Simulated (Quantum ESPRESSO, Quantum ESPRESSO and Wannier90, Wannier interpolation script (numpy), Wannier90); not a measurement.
# honeycomb sheet of Ge: intrinsic spin Hall effect

How well does honeycomb sheet of Ge turn a charge current into a spin current?

Calculated with Quantum ESPRESSO and Wannier90; PBE, plane waves, spinors with spin–orbit coupling; Wannier interpolation.

### Step 1. The structure

The cell holds 2 atoms: 2 Ge. Its edges and angles: a = 3.976 Å, b = 3.976 Å, c = 13.700 Å, α = 90.0°, β = 90.0°, γ = 120.0°. own sheet built from covalent radii, 13 A of vacuum; start for a relaxation. Vacuum lies along c.

 

### Step 2. Coarse relaxation

The built sheet is only a guess, so atoms and in-plane cell are relaxed first, cheaply: no spin–orbit coupling and a coarse mesh. The height of the cell is held.

relax.in reads:

```
&control
  calculation = 'vc-relax', prefix = 'w', outdir = './tmp', pseudo_dir = './pseudo', forc_conv_thr = 2e-03, etot_conv_thr = 1e-5, nstep = 45
/
&system
  ibrav = 0, nat = 2, ntyp = 1
  ecutwfc = 70
  occupations = 'smearing', smearing = 'fd', degauss = 0.003675
/
&electrons
  conv_thr = 1e-09, mixing_beta = 0.4, electron_maxstep = 100
/
&ions
/
&cell
  cell_dofree = '2Dxy', press_conv_thr = 2.0
/
CELL_PARAMETERS angstrom
 3.9761790000 0.0000000000 0.0000000000
 -1.9880900000 3.4434720000 0.0000000000
 0.0000000000 0.0000000000 13.7000000000
ATOMIC_SPECIES
 Ge 1.0 Ge.upf
ATOMIC_POSITIONS crystal
 Ge 0.3333333300 0.6666666700 0.5255474500
 Ge 0.6666666700 0.3333333300 0.4744525500
K_POINTS automatic
 5 5 1 0 0 0
```

Started as:

```
OMP_NUM_THREADS=1 mpirun -n 4 pw.x -nk 4 -in relax.in > relax.out
```

What it wrote:

```text
[excerpt: banner, timings and solver notes left out]
Program PWSCF v.7.5 starts
     bravais-lattice index     =            0
     lattice parameter (alat)  =       7.5139  a.u.
     unit-cell volume          =    1265.8424 (a.u.)^3
     number of atoms/cell      =            2
     number of atomic types    =            1
     number of electrons       =        28.00
     number of Kohn-Sham states=           18
[...]
Called by electrons:
     Called by c_bands:
     Called by *egterg:
     Called by h_psi:
                                        0.00s GPU  (     458 calls)
     General routines
     Parallel routines
=------------------------------------------------------------------------------=
   JOB DONE.
=------------------------------------------------------------------------------=
=------------------------------------------------------------------------------=
   JOB DONE.
=------------------------------------------------------------------------------=
[key lines of the parts left out:]
!    total energy              =    -357.20796575 Ry
the Fermi energy is    -1.1293 ev
convergence has been achieved in  12 iterations
```

Elapsed: 46 s, on 4 MPI ranks of Arm Neoverse V2, shared host; 3.1 min of CPU time.

Over 6 geometries the lattice constant goes from 3.976 to 3.999 Å and the thickness between the outer atoms from 0.70 to 0.70 Å; the total force ends at 0.027 eV/Å.

### Step 3. Relaxation

A finer mesh and a tighter force limit finish the relaxation; a new start also renews the basis for the changed cell.

relax.in reads:

```
&control
  calculation = 'vc-relax', prefix = 'w', outdir = './tmp', pseudo_dir = './pseudo', forc_conv_thr = 4e-04, etot_conv_thr = 1e-5, nstep = 45
/
&system
  ibrav = 0, nat = 2, ntyp = 1
  ecutwfc = 70
  occupations = 'smearing', smearing = 'fd', degauss = 0.003675
/
&electrons
  conv_thr = 1e-09, mixing_beta = 0.4, electron_maxstep = 100
/
&ions
/
&cell
  cell_dofree = '2Dxy', press_conv_thr = 0.5
/
CELL_PARAMETERS angstrom
 3.9994813340 0.0000000000 0.0000000000
 -1.9997406670 3.4636524372 0.0000000000
 0.0000000000 0.0000000000 13.7000000000
ATOMIC_SPECIES
 Ge 1.0 Ge.upf
ATOMIC_POSITIONS crystal
 Ge 0.3333333333 0.6666666667 0.5255727430
 Ge 0.6666666667 0.3333333333 0.4744272570
K_POINTS automatic
 7 7 1 0 0 0
```

What it wrote:

```text
[excerpt: banner, timings and solver notes left out]
[banner, memory and clock lines left out]
     bravais-lattice index     =            0
     lattice parameter (alat)  =       7.5579  a.u.
     unit-cell volume          =    1280.7228 (a.u.)^3
     number of atoms/cell      =            2
     number of atomic types    =            1
     number of electrons       =        28.00
     number of Kohn-Sham states=           18
[...]
total   stress  (Ry/bohr**3)                   (kbar)     P=       -1.22
   0.00000331   0.00000000   0.00000000            0.49        0.00        0.00
   0.00000000   0.00000331   0.00000000            0.00        0.49        0.00
   0.00000000   0.00000000  -0.00003145            0.00        0.00       -4.63
     XML data file, charge density, pseudopotentials, collected wavefunctions
                                        0.00s GPU  (     337 calls)
                                        0.00s GPU  (     337 calls)
[key lines of the parts left out:]
!    total energy              =    -357.21210572 Ry
the Fermi energy is    -1.1412 ev
convergence has been achieved in  11 iterations
```

Elapsed: 38 s, on 4 MPI ranks; 2.6 min of CPU time.

Over 5 geometries the lattice constant goes from 3.999 to 4.003 Å and the thickness between the outer atoms from 0.70 to 0.70 Å; the total force ends at 0.0078 eV/Å.

### Step 4. SCF on spinors

Without spin–orbit coupling the spin Hall conductivity of a non-magnetic crystal vanishes, so the run uses two-component states. It also sets the energy scale for the windows of the Wannier step.

scf.in reads:

```
&control
  calculation = 'scf', prefix = 'w', outdir = './tmp', pseudo_dir = './pseudo'
/
&system
  ibrav = 0, nat = 2, ntyp = 1
  ecutwfc = 66
  occupations = 'smearing', smearing = 'fd', degauss = 0.003675
  nbnd = 39
  noncolin = .true., lspinorb = .true.
/
&electrons
  conv_thr = 1e-09, mixing_beta = 0.4, mixing_mode = 'plain', electron_maxstep = 100
/
CELL_PARAMETERS angstrom
 4.00293259 0.00000000 0.00000000
 -2.00146629 3.46664131 0.00000000
 0.00000000 0.00000000 13.70000000
ATOMIC_SPECIES
 Ge 1.0 Ge.upf
ATOMIC_POSITIONS crystal
 Ge 0.33333333 0.66666667 0.52539433
 Ge 0.66666667 0.33333333 0.47460567
K_POINTS automatic
 6 6 1 0 0 0
```

Started as:

```
OMP_NUM_THREADS=1 mpirun -n 4 pw.x -nk 4 -in scf.in > scf.out
```

What it wrote:

```text
[excerpt: banner, timings and solver notes left out]
[banner, memory and clock lines left out]
     bravais-lattice index     =            0
     lattice parameter (alat)  =       7.5644  a.u.
     unit-cell volume          =    1282.9341 (a.u.)^3
     number of atoms/cell      =            2
     number of atomic types    =            1
     number of electrons       =        28.00
     number of Kohn-Sham states=           39
     kinetic-energy cutoff     =      66.0000  Ry
     charge density cutoff     =     264.0000  Ry
     scf convergence threshold =      1.0E-09
     mixing beta               =       0.4000
     number of iterations used =            8  plain     mixing
     Exchange-correlation= PBE
                           (   1   4   3   4   0   0   0)
     Non magnetic calculation with spin-orbit
     celldm(1)=   7.564446  celldm(2)=   0.000000  celldm(3)=   0.000000
     celldm(4)=   0.000000  celldm(5)=   0.000000  celldm(6)=   0.000000
     crystal axes: (cart. coord. in units of alat)
               a(1) = (   1.000000   0.000000   0.000000 )
               a(2) = (  -0.500000   0.866025   0.000000 )
               a(3) = (   0.000000   0.000000   3.422491 )
     reciprocal axes: (cart. coord. in units 2 pi/alat)
               b(1) = (  1.000000  0.577350 -0.000000 )
               b(2) = (  0.000000  1.154701  0.000000 )
               b(3) = (  0.000000 -0.000000  0.292185 )
     PseudoPot. # 1 for Ge read from file:
     ./pseudo/Ge.upf
     Pseudo is Norm-conserving + core correction, Zval = 14.0
     Generated using ONCVPSP code by D. R. Hamann
     atomic species   valence    mass     pseudopotential
     Ge               14.00     1.00000     Ge( 1.00)
     12 Sym. Ops., with inversion, found
   Cartesian axes
     site n.     atom                  positions (alat units)
         1        Ge     tau(   1) = (  -0.0000000   0.5773503   1.7981573  )
         2        Ge     tau(   2) = (   0.5000000   0.2886751   1.6243335  )
     number of k points=     7  Fermi-Dirac smearing, width (Ry)=  0.0037
                       cart. coord. in units 2pi/alat
        k(    1) = (   0.0000000   0.0000000   0.0000000), wk =   0.0277778
        k(    2) = (   0.0000000   0.1924501   0.0000000), wk =   0.1666667
        k(    3) = (   0.0000000   0.3849002   0.0000000), wk =   0.1666667
        k(    4) = (   0.0000000  -0.5773503   0.0000000), wk =   0.0833333
        k(    5) = (   0.1666667   0.2886751   0.0000000), wk =   0.1666667
        k(    6) = (   0.1666667   0.4811252   0.0000000), wk =   0.3333333
        k(    7) = (   0.3333333   0.5773503   0.0000000), wk =   0.0555556
[... cut ...]
   -25.4571 -25.4571 -25.3972 -25.3972 -25.3529 -25.3529 -25.3342 -25.3342
   -25.2781 -25.2781 -25.2375 -25.2375 -12.2299 -12.2299  -5.1333  -5.1333
    -3.2816  -3.2816  -2.1190  -2.1190   0.9333   0.9333   1.1921   1.1921
     2.9536   2.9536   3.5963   3.5964   3.6758   3.6759   3.8207
          k = 0.0000 0.3849 0.0000 ( 11635 PWs)   bands (ev):
   -25.9897 -25.9897 -25.9824 -25.9824 -25.9478 -25.9478 -25.9148 -25.9148
   -25.4405 -25.4405 -25.3983 -25.3983 -25.3813 -25.3813 -25.3294 -25.3294
   -25.2600 -25.2600 -25.2365 -25.2365 -11.3454 -11.3454  -7.1676  -7.1676
    -3.0288  -3.0288  -2.8611  -2.8611   0.2051   0.2051   0.9683   0.9683
     3.4210   3.4210   4.5888   4.5888   5.0223   5.0223   5.4538
          k = 0.0000-0.5774 0.0000 ( 11642 PWs)   bands (ev):
   -25.9912 -25.9912 -25.9807 -25.9807 -25.9463 -25.9463 -25.9192 -25.9192
   -25.4332 -25.4332 -25.4005 -25.4005 -25.3881 -25.3881 -25.3286 -25.3286
   -25.2526 -25.2526 -25.2368 -25.2368 -10.4503 -10.4503  -8.5967  -8.5967
    -3.1574  -3.1574  -2.3675  -2.3675  -0.5096  -0.5096   0.5325   0.5325
     4.2504   4.2504   5.1392   5.1392   5.7987   5.7987   5.9301
          k = 0.1667 0.2887 0.0000 ( 11612 PWs)   bands (ev):
   -25.9897 -25.9897 -25.9816 -25.9816 -25.9503 -25.9503 -25.9112 -25.9112
   -25.4446 -25.4446 -25.3987 -25.3987 -25.3734 -25.3734 -25.3296 -25.3296
   -25.2704 -25.2704 -25.2316 -25.2316 -11.6270 -11.6270  -6.4840  -6.4840
    -3.2829  -3.2829  -3.1377  -3.1377   0.8876   0.8876   2.3302   2.3302
     2.7098   2.7098   3.8956   3.8956   4.2496   4.2496   4.9759
          k = 0.1667 0.4811 0.0000 ( 11611 PWs)   bands (ev):
   -25.9928 -25.9928 -25.9781 -25.9781 -25.9526 -25.9526 -25.9120 -25.9120
   -25.4359 -25.4359 -25.3966 -25.3966 -25.3858 -25.3858 -25.3250 -25.3250
   -25.2761 -25.2761 -25.2194 -25.2194 -10.5490 -10.5490  -8.2782  -8.2782
    -4.1682  -4.1682  -2.2340  -2.2340  -0.2553  -0.2553   2.3177   2.3177
     3.8941   3.8941   4.3127   4.3127   5.7775   5.7776   5.8469
          k = 0.3333 0.5774 0.0000 ( 11604 PWs)   bands (ev):
   -25.9952 -25.9952 -25.9728 -25.9728 -25.9601 -25.9601 -25.9074 -25.9074
   -25.4369 -25.4369 -25.3930 -25.3930 -25.3851 -25.3851 -25.3156 -25.3156
   -25.2972 -25.2972 -25.2084 -25.2084  -9.4376  -9.4376  -9.4149  -9.4149
    -4.9490  -4.9490  -1.2086  -1.2086  -1.1840  -1.1840   3.2007   3.2007
     5.1891   5.1891   5.2962   5.2962   5.6989   5.6990   5.7356
     the Fermi energy is    -1.1961 ev
!    total energy              =    -357.14328167 Ry
     estimated scf accuracy    <          4.3E-10 Ry
     smearing contrib. (-TS)   =      -0.00056466 Ry
     internal energy E=F+TS    =    -357.14271701 Ry
     The total energy is F=E-TS. E is the sum of the following terms:
     one-electron contribution =    -790.21171487 Ry
     hartree contribution      =     403.52854585 Ry
     xc contribution           =     -87.12846286 Ry
     ewald contribution        =     116.66891487 Ry
     convergence has been achieved in  10 iterations
     XML data file, charge density, pseudopotentials, collected wavefunctions
                                        0.00s GPU  (      90 calls)
                                        0.00s GPU  (      90 calls)
```

The job ended after 31 s (4 MPI ranks; 2.1 min of CPU time).

Numbers from this step:

* Fermi energy: -1.196 eV

The run, held to time reversal, converged; its Fermi energy lies at -1.20 eV on this program's zero.

### Step 5. Reference path

A path that lies mostly off the mesh serves as the test of the interpolation.

bands.in reads:

```
&control
  calculation = 'bands', prefix = 'w', outdir = './tmp', pseudo_dir = './pseudo', verbosity = 'low'
/
&system
  ibrav = 0, nat = 2, ntyp = 1
  ecutwfc = 66
  occupations = 'smearing', smearing = 'fd', degauss = 0.003675
  nbnd = 39
  noncolin = .true., lspinorb = .true.
/
&electrons
  conv_thr = 1e-09, mixing_beta = 0.4, mixing_mode = 'plain', electron_maxstep = 100, diago_full_acc = .true.
/
CELL_PARAMETERS angstrom
 4.00293259 0.00000000 0.00000000
 -2.00146629 3.46664131 0.00000000
 0.00000000 0.00000000 13.70000000
ATOMIC_SPECIES
 Ge 1.0 Ge.upf
ATOMIC_POSITIONS crystal
 Ge 0.33333333 0.66666667 0.52539433
 Ge 0.66666667 0.33333333 0.47460567
K_POINTS crystal_b
4
 0.00000000 0.00000000 0.00000000 10
 0.50000000 0.00000000 0.00000000 10
 0.33333333 0.33333333 0.00000000 10
 0.00000000 0.00000000 0.00000000 10
```

Started as:

```
OMP_NUM_THREADS=1 mpirun -n 4 pw.x -nk 4 -in bands.in > bands.out
```

What it wrote:

```text
[excerpt: banner, timings and solver notes left out]
[banner, memory and clock lines left out]
     bravais-lattice index     =            0
     lattice parameter (alat)  =       7.5644  a.u.
     unit-cell volume          =    1282.9341 (a.u.)^3
     number of atoms/cell      =            2
     number of atomic types    =            1
     number of electrons       =        28.00
     number of Kohn-Sham states=           39
     kinetic-energy cutoff     =      66.0000  Ry
     charge density cutoff     =     264.0000  Ry
     Exchange-correlation= PBE
[...]
2.6867   2.6867   2.9360   2.9360   3.3578   3.3578   3.3721
          k = 0.0000 0.0000 0.0000 ( 11599 PWs)   bands (ev):
   -25.9851 -25.9851 -25.9817 -25.9817 -25.9566 -25.9566 -25.9049 -25.9049
   -25.4665 -25.4665 -25.3959 -25.3959 -25.3381 -25.3381 -25.3290 -25.3290
   -25.2973 -25.2973 -25.2386 -25.2386 -12.5388 -12.5388  -4.7392  -4.7392
    -1.6810  -1.6810  -1.4808  -1.4808  -0.4714  -0.4714   1.0688   1.0688
     2.7090   2.7090   2.8327   2.8327   3.3174   3.3174   3.3391
     XML data file, pseudopotentials, collected wavefunctions
                                        0.00s GPU  (     444 calls)
                                        0.00s GPU  (     444 calls)
```

Wall time 95 s (4 MPI ranks); 6.3 min of CPU time.

### Step 6. States on the Wannier mesh

This interface needs every point of a uniform mesh, without symmetry, and many empty states for the outer window.

nscf.in reads:

```
&control
  calculation = 'nscf', prefix = 'w', outdir = './tmp', pseudo_dir = './pseudo', verbosity = 'low'
/
&system
  ibrav = 0, nat = 2, ntyp = 1
  ecutwfc = 66
  occupations = 'smearing', smearing = 'fd', degauss = 0.003675
  nbnd = 74
  noncolin = .true., lspinorb = .true.
  nosym = .true., noinv = .true.
/
&electrons
  conv_thr = 1e-09, mixing_beta = 0.4, mixing_mode = 'plain', electron_maxstep = 100, diago_full_acc = .true.
/
CELL_PARAMETERS angstrom
 4.00293259 0.00000000 0.00000000
 -2.00146629 3.46664131 0.00000000
 0.00000000 0.00000000 13.70000000
ATOMIC_SPECIES
 Ge 1.0 Ge.upf
ATOMIC_POSITIONS crystal
 Ge 0.33333333 0.66666667 0.52539433
 Ge 0.66666667 0.33333333 0.47460567
K_POINTS crystal
16
 0.0000000000 0.0000000000 0.0000000000 0.06250000
 0.0000000000 0.2500000000 0.0000000000 0.06250000
 0.0000000000 0.5000000000 0.0000000000 0.06250000
 ... (the rest of the uniform mesh)
```

Started as:

```
OMP_NUM_THREADS=1 mpirun -n 4 pw.x -nk 4 -in nscf.in > nscf.out
```

What it wrote:

```text
[excerpt: banner, timings and solver notes left out]
[banner, memory and clock lines left out]
     bravais-lattice index     =            0
     lattice parameter (alat)  =       7.5644  a.u.
     unit-cell volume          =    1282.9341 (a.u.)^3
     number of atoms/cell      =            2
     number of atomic types    =            1
     number of electrons       =        28.00
     number of Kohn-Sham states=           74
     kinetic-energy cutoff     =      66.0000  Ry
     charge density cutoff     =     264.0000  Ry
[...]
6.0267   6.0267   6.8533   6.8533   7.4774   7.4774   8.4620   8.4620
     8.7984   8.7984   8.9850   8.9850   9.0017   9.0017   9.2039   9.2039
     9.4099   9.4099   9.9463   9.9463  11.1452  11.1452  11.7995  11.7995
    11.9069  11.9069  12.5125  12.5125  12.6068  12.6068  12.9112  12.9112
    13.0122  13.0122
     the Fermi energy is    -1.0259 ev
     (compare with:    -1.1961 eV, computed in scf)
     XML data file, pseudopotentials, collected wavefunctions
                                        0.00s GPU  (     309 calls)
                                        0.00s GPU  (     309 calls)
```

Elapsed: 2.3 min, on 4 MPI ranks; 9.1 min of CPU time.

### Step 7. Overlaps, projections and spin matrices

Overlaps between neighbouring points give spreads and the position operator; the spin matrices serve the spin current.

pw2wan.in reads:

```
&inputpp
  outdir = './tmp', prefix = 'w', seedname = 'w'
  write_mmn = .true., write_amn = .true., write_spn = .true., spn_formatted = .true.
/
```

Started as:

```
OMP_NUM_THREADS=1 mpirun -n 4 pw2wannier90.x -in pw2wan.in > pw2wannier90.out
```

What it wrote:

```text
[excerpt: banner, timings and solver notes left out]
[banner, memory and clock lines left out]
     Reading nscf_save data
     ./tmp/w.save/
     IMPORTANT: XC functional enforced from input :
     Exchange-correlation= PBE
                           (   1   4   3   4   0   0   0)
     Any further DFT definition will be discarded
     Please, verify this is what you really want
     Reading collected, re-writing distributed wavefunctions
      Spin CASE ( non-collinear )
  Wannier mode is: standalone
  -----------------
  *** Reading nnkp
  -----------------
[...]
-0.000005    0.577353    1.798142  1  1  1    1.000000
[... cut ...]
  *** Compute  A projections
  Number of local k points =       16
  AMN calculated
  ---------------
  *** Compute  M
  ---------------
  Number of local k points =       16
  MMN calculated
  ------------------
  *** Compute  Spin
  ------------------
  Number of local k points =       16
  SPIN calculated
  *** Orbital terms are not computed
  *** SHC terms are not computed
  ----------------
  *** Write bands
  ----------------
  *** Plot info is not printed
  *** Parity info is not printed
  ------------
  *** Stop pp
  ------------
     Internal routines:
     Internal routines:
```

It took 15 s on 4 MPI ranks; 61 s of CPU time.

[end of part 1 of 2]

[Logs and program files are shortened in this print: banners, set-up blocks, solver, clock and traceback lines can be left out without a mark of their own.]

[Logs are printed without paths, hosts, clocks, repeated set-up lines and the standing remarks that a program may print on its own settings, such as how far it seeks lower states.]

[Hosts, paths, dates, database ids (printed as entryN), source tags and the programs' standing remarks are cut or masked in the printed files.]

[Where a cell is said to come from a database of computed structures, the database is the Materials Project.]

[Lattice constants of own cells that a recipe calls measured were typed without a cited source.]
